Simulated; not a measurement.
# SiC/NbB2: a contact from a semiconductor to a metal, part 4 of 5

Wanted: barrier heights, local density of states and T(E) for SiC/NbB2. The semiconductor is SiC zinc blende(111), undoped, with its far face capped by hydrogen, and the metal is NbB2 AlB2(0001), in direct contact. After relaxation the nearest pair at the metal is B–Si at 2.89 Å, at a slant, too long for a bond. The common net has a side of 3.097 Å, which strains the semiconductor by +0.0 % and the metal by -0.4 %, against typed lattice constants near PBE's. The first steps treat the bulk crystals alone.

PBE DFT, plane waves, PAW files (the session's first sound run).

So far. Step 4 (Relaxing the interfaces): The largest force component on a free atom ends at 0.016 eV/Å. At one or more of this run's solves the program warned of density in the dipole ramp over its bound, where dipole, forces and levels can be off. Step 5 (The contact's transmission, atomic planes in the …): The semiconductor's channels close between -1.10 and +0.30 eV. In the worse lead the potential repeats within 18 meV, which the program lets pass.

### Step 6. The contact's transmission, atomic planes in the barrier 10, gap between the electrodes 15 Å

Level of this step: PBE DFT, plane waves, PAW files; ballistic transmission by layer matching between semi-infinite leads.

System of this step: SiC/NbB2. The cell holds 43 atoms: 12 C, 12 Si, 12 B, 6 Nb and 1 H. Its edges and angles: a = 3.097 Å, b = 3.097 Å, c = 64.285 Å, α = 90.0°, β = 90.0°, γ = 120.0°. Regions: left electrode, 14 atoms (7 C and 7 Si); barrier, 10 atoms (5 C and 5 Si); right electrode, 18 atoms (12 B and 6 Nb). Vacuum lies along c.

More semiconductor under the metal, by copies of a relaxed pair of planes.

Contents of input.yaml:

```yaml
crystal:
  lattice:
    - [3.097, 0.0, 0.0]
    - [-1.5485, 2.6820806755, 0.0]
    - [0.0, 0.0, 64.2848419935]
  atoms:
    - { symbol: C, position: [0.66666667, 0.33333333, 0.1260017097] }
    - { symbol: Si, position: [0.0, 0.0, 0.135834655] }
    - { symbol: C, position: [0.0, 0.0, 0.1653371479] }
    - { symbol: Si, position: [0.33333333, 0.66666667, 0.1751700932] }
    - { symbol: C, position: [0.33333333, 0.66666667, 0.2046725862] }
    - { symbol: Si, position: [0.66666667, 0.33333333, 0.2145055315] }
    - { symbol: C, position: [0.66666667, 0.33333333, 0.2440080244] }
    - { symbol: Si, position: [0.0, 0.0, 0.2538409697] }
    - { symbol: C, position: [0.0, 0.0, 0.2833434626] }
    - { symbol: Si, position: [0.33333333, 0.66666667, 0.2931764079] }
    - { symbol: C, position: [0.33333333, 0.66666667, 0.3226789008] }
    - { symbol: Si, position: [0.66666667, 0.33333333, 0.3325118461] }
    - { symbol: C, position: [0.66666667, 0.33333333, 0.3620062028] }
    - { symbol: Si, position: [0.0, 0.0, 0.3718370493] }
    - { symbol: C, position: [0.0, 0.0, 0.4013365433] }
    - { symbol: Si, position: [0.33333333, 0.66666667, 0.4111585522] }
    - { symbol: C, position: [0.33333333, 0.66666667, 0.4406824783] }
    - { symbol: Si, position: [0.66666667, 0.33333333, 0.4505133541] }
    - { symbol: C, position: [0.66666667, 0.33333333, 0.4801660864] }
    - { symbol: Si, position: [0.0, 0.0, 0.4899969622] }
    - { symbol: C, position: [0.0, 0.0, 0.5196496944] }
    - { symbol: Si, position: [0.33333333, 0.66666667, 0.5294805703] }
    - { symbol: C, position: [0.33333333, 0.66666667, 0.5591333025] }
    - { symbol: Si, position: [0.66666667, 0.33333333, 0.5692567317] }
    - { symbol: B, position: [0.0, 0.0, 0.6045977227] }
    - { symbol: B, position: [0.33333333, 0.66666667, 0.6056689203] }
    - { symbol: Nb, position: [0.66666667, 0.33333333, 0.6317835106] }
    - { symbol: B, position: [0.0, 0.0, 0.6571942041] }
    - { symbol: B, position: [0.33333333, 0.66666667, 0.6571942041] }
    - { symbol: Nb, position: [0.66666667, 0.33333333, 0.6831848073] }
    - { symbol: B, position: [0.0, 0.0, 0.7091754106] }
    - { symbol: B, position: [0.33333333, 0.66666667, 0.7091754106] }
    - { symbol: Nb, position: [0.66666667, 0.33333333, 0.7351660139] }
    - { symbol: B, position: [0.0, 0.0, 0.7611566172] }
    - { symbol: B, position: [0.33333333, 0.66666667, 0.7611566172] }
    - { symbol: Nb, position: [0.66666667, 0.33333333, 0.7871472205] }
    - { symbol: B, position: [0.0, 0.0, 0.8131378237] }
    - { symbol: B, position: [0.33333333, 0.66666667, 0.8131378237] }
    - { symbol: Nb, position: [0.66666667, 0.33333333, 0.839128427] }
    - { symbol: B, position: [0.0, 0.0, 0.8651190303] }
    - { symbol: B, position: [0.33333333, 0.66666667, 0.8651190303] }
    - { symbol: Nb, position: [0.66666667, 0.33333333, 0.8911096336] }
    - { symbol: H, position: [0.66666667, 0.33333333, 0.1088903664] }
kpoints:
  mp_grid: { grid: [12, 12, 1] }
scf:
  occupations: { method: fermi_dirac, width: 0.1 }
  max_iter: 150
hamiltonian:
  xc: pbe
efield:
  axis: 3
  dipole_correction: true
output:
  transmission:
    kmesh: [18, 18]
    e_range: [-2.5, 2.5]
    de: 0.05
    leads: [[5, 7], [33, 36]]
  dos: { projected: true, e_range: [-6, 5], de: 0.05 }
  write_potential: true
  write_density: true
  volumetric_format: npy
```

On the command line:

```bash
$ dft run input.yaml --threads 4 --pin off --max-ram 10240MiB --backend cpu --events-out ev --progress --plain --runs-dir out
```

Numbers of over 12 decimals in the logs are rounded to 6 here.

The program printed:

```text
[...]
Crystal: 43 atoms, lattice volume = 533.976 Å³
Basis set: ecut = 420 eV, 10367 PW (Γ)
Bands: 149, of which v1, the nominal top of the filled ones, is band 106 counted from 1 (105 counted from 0)
Symmetry: 6 space group operations
[...]
k-points: 19 of 144 (time reversal used)
[...]
SCF iter   1: F=—  HF=-39856.014120 eV  |F-HF|=—  |Δ(HF+E_count)|=         —  Δρ=5.59e-3  dr2=1.39e1  ethr=1.77e-3  p=-0.128 e·Å  D=-4.34e-2 V/Å  ΔV_dip=2.79 eV  dr2_dipole=1.65e0  V_vac-E_F(+/−)=4.77/1.99 eV  ⟨swp⟩=10.5  Hψ=17241  notcnv=0  defer=157
[...]
SCF iter  16: F=-39855.890148 eV  HF=-39855.890148 eV  |F-HF|=1.75e-8  |Δ(HF+E_count)|=   7.21e-9  Δρ=8.52e-7  dr2=1.68e-8  ethr=4.74e-11  p=-0.069 e·Å  D=-2.32e-2 V/Å  ΔV_dip=1.49 eV  dr2_dipole=3.50e-9  V_vac-E_F(+/−)=4.55/3.10 eV  ⟨swp⟩=36.3  Hψ=12446  notcnv=0
[...]
SCF 1 converged in 16 iterations: F = -39855.890148 eV  dr2 = 1.68e-8
[...]
transmission: 189 of 1887 steps passed
transmission: 378 of 1887 steps passed
[...]
transmission: 1887 of 1887 steps passed
[...]
SCF converged after 16 iterations
Free energy (F): -39855.890148 eV
[...]
Internal energy: -39855.642975 eV  (E = F + TS)
E sigma→0 (E₀):  -39855.766561 eV
Entropy (-TS):   -0.247173 eV (-5.748 meV/atom)
Fermi energy:    9.822684 eV
Dipole field:    D = -0.023298 V/Å  (p = -0.068752 e·Å, saw-weighted, corrected)
Work function:   Φ+ = 4.5479 eV (in doubt: plateau slope 3.3e-1 eV/Å)   Φ− = 3.1007 eV
[...]
--- Band table (eV; the first three rows and the last of 19) ---
  k-point 0: bands = [... 102 lower, 8.7637, 9.1396, 9.2111, 9.2111, 9.2384, 9.2384, 9.4453, 9.8380, ... 39 higher]
  k-point 1: bands = [... 102 lower, 8.9350, 8.9625, 9.1174, 9.2998, 9.6252, 9.6413, 9.6777, 9.9717, ... 39 higher]
  k-point 2: bands = [... 102 lower, 8.8601, 9.2847, 9.3024, 9.6125, 9.7934, 9.9438, 9.9692, 10.0856, ... 39 higher]
  k-point 18: bands = [... 102 lower, 9.1627, 9.1628, 9.8536, 10.1942, 10.2162, 10.9777, 11.0469, 11.0472, ... 39 higher]
--- Transmission ---
  basis      : 73 plane waves across, 51 finite elements along
  points     : 37, standing for a mesh of 18 x 18
[...]
channels       : 0.000000e0 a spin
[...]
slowest decay  : 0.1329 /Å at (0.5000, 0.0000)
[...]
channels       : 1.330247e0 a spin
[...]
slowest decay  : 0.0470 /Å at (0.3333, 0.3333)
  junction   : crystal 0 to crystal 1, 22.01 to 47.00 Å
    transmission   : 0.000000e0 a spin
[...]
```

Elapsed: 3.4 min, on 4 threads of Arm Neoverse V2, shared host; peak memory 2.9 GiB; 13 min of CPU time.

Numbers from this step:

| Item | Value |
| --- | --- |
| free energy | -39855.8901 eV |
| Fermi energy | 9.823 eV |
| potential step in the lower lead | 10.3 meV |

One spin. The transmission, zone mean by energy, zero at the Fermi level:

```
energy (eV)  transmission, zone mean
     -2.400                    0.182
     -2.200                   0.0867
     -2.000                   0.0833
     -1.800                   0.0745
     -1.600                   0.0582
     -1.400                   0.0376
     -1.200                  0.00861
     -1.000                        0
     -0.800                        0
     -0.600                        0
     -0.400                        0
     -0.200                        0
      0.000                        0
      0.200                        0
      0.400                        0
      0.600                  0.00295
      0.800                  0.00582
      1.000                   0.0137
      1.200                   0.0354
      1.400                   0.0906
      1.600                    0.126
      1.800                    0.135
      2.000                   0.0752
      2.200                   0.0908
      2.400                    0.100
```

One spin. The open channels, zone mean by energy, zero at the Fermi level:

```
energy (eV)  lower lead  upper lead
     -2.400        1.37       0.528
     -2.200        1.13       0.343
     -2.000       0.824       0.231
     -1.800       0.620       0.225
     -1.600       0.435        0.25
     -1.400       0.287       0.509
     -1.200       0.102       0.602
     -1.000           0       0.756
     -0.800           0       0.830
     -0.600           0        1.03
     -0.400           0        1.02
     -0.200           0        1.27
      0.000           0        1.33
      0.200           0        1.55
      0.400      0.0278        1.69
      0.600      0.0648        1.81
      0.800       0.120        1.98
      1.000       0.176        2.03
      1.200       0.213        2.00
      1.400       0.306        1.81
      1.600       0.343        1.76
      1.800       0.361        1.73
      2.000       0.472        1.56
      2.200       0.565        1.69
      2.400       0.602        1.94
```

Projected DOS an atom over height of the atomic layer and energy from the Fermi level. Layers: H C Si C Si C Si C Si C Si C Si C Si C Si C Si C Si C Si C Si B2 Nb B2 Nb B2 Nb B2 Nb B2 Nb B2 Nb; projections on atoms miss part of the total, and the computed bands can run out at the top of the range; a column is the mean of 3 neighbouring layers, the last of those left over.

Values in states/eV, 22 rows by 13 columns, each cell a mean:
```
0.25 0.25 0.33 0.27 0.33 0.28 0.36 0.31 0.30 0.34 0.40 0.29 0.35
0.26 0.28 0.33 0.28 0.33 0.27 0.30 0.28 0.40 0.31 0.42 0.28 0.51
0.25 0.32 0.40 0.34 0.40 0.34 0.37 0.25 0.36 0.32 0.46 0.44 1.25
0.17 0.16 0.20 0.18 0.21 0.18 0.21 0.19 0.62 0.41 0.56 0.42 1.04
0.15 0.14 0.15 0.11 0.13 0.12 0.16 0.15 0.65 0.67 1.11 0.75 1.22
0.06 0.12 0.14 0.14 0.16 0.13 0.14 0.11 0.59 0.64 1.05 0.51 0.79
0.03 0.07 0.07 0.06 0.07 0.07 0.08 0.09 0.59 0.46 0.77 0.46 1.45
0.01 0.05 0.06 0.05 0.07 0.05 0.06 0.05 0.40 0.48 0.80 0.51 1.83
0.00 0.02 0.03 0.03 0.03 0.03 0.03 0.03 0.35 0.47 0.72 0.43 1.35
0.00 0.00 0.01 0.01 0.01 0.01 0.01 0.06 0.49 0.36 0.60 0.36 1.47
0.00 0.00 0.00 0.00 0.00 0.00 0.01 0.06 0.45 0.28 0.50 0.28 1.74
0.00 0.00 0.00 0.00 0.00 0.00 0.00 0.02 0.15 0.16 0.36 0.19 1.78
0.09 0.10 0.07 0.12 0.07 0.11 0.06 0.09 0.16 0.11 0.18 0.13 0.91
0.19 0.31 0.22 0.35 0.21 0.34 0.21 0.38 0.52 0.13 0.16 0.09 0.30
0.27 0.55 0.38 0.55 0.37 0.54 0.35 0.45 0.35 0.14 0.21 0.17 0.67
0.34 0.65 0.43 0.61 0.43 0.61 0.46 0.53 0.41 0.23 0.31 0.27 0.85
0.33 0.63 0.45 0.61 0.46 0.60 0.45 0.56 0.34 0.30 0.46 0.35 0.61
0.35 0.64 0.50 0.62 0.48 0.62 0.49 0.61 0.46 0.56 0.69 0.58 0.43
0.31 0.61 0.48 0.58 0.49 0.58 0.48 0.58 0.54 0.66 0.82 0.65 0.42
0.33 0.47 0.36 0.46 0.37 0.46 0.37 0.48 0.46 0.73 0.83 0.67 0.35
0.33 0.35 0.33 0.38 0.32 0.38 0.31 0.42 0.33 0.46 0.51 0.49 0.20
0.41 0.33 0.32 0.37 0.32 0.38 0.33 0.40 0.28 0.41 0.38 0.42 0.17
```
Columns: height of the atomic layer (Å) from 7.94 to 57.3 (not evenly spaced); rows upwards: energy from the Fermi level (eV) from -6 to 5.

The semiconductor's channels close between -1.15 and +0.30 eV. In the worse lead the potential repeats within 18 meV, which the program lets pass. At one or more of this run's solves the program warned of density in the dipole ramp over its bound, where dipole, forces and levels can be off.

(Continued in part 5 of 5.)

[Logs are printed without paths, hosts, clocks, repeated set-up lines and the standing remarks that a program may print on its own settings, such as how far it seeks lower states.]

[Hosts, paths, dates, database ids (printed as entryN), source tags and the programs' standing remarks are cut or masked in the printed files.]
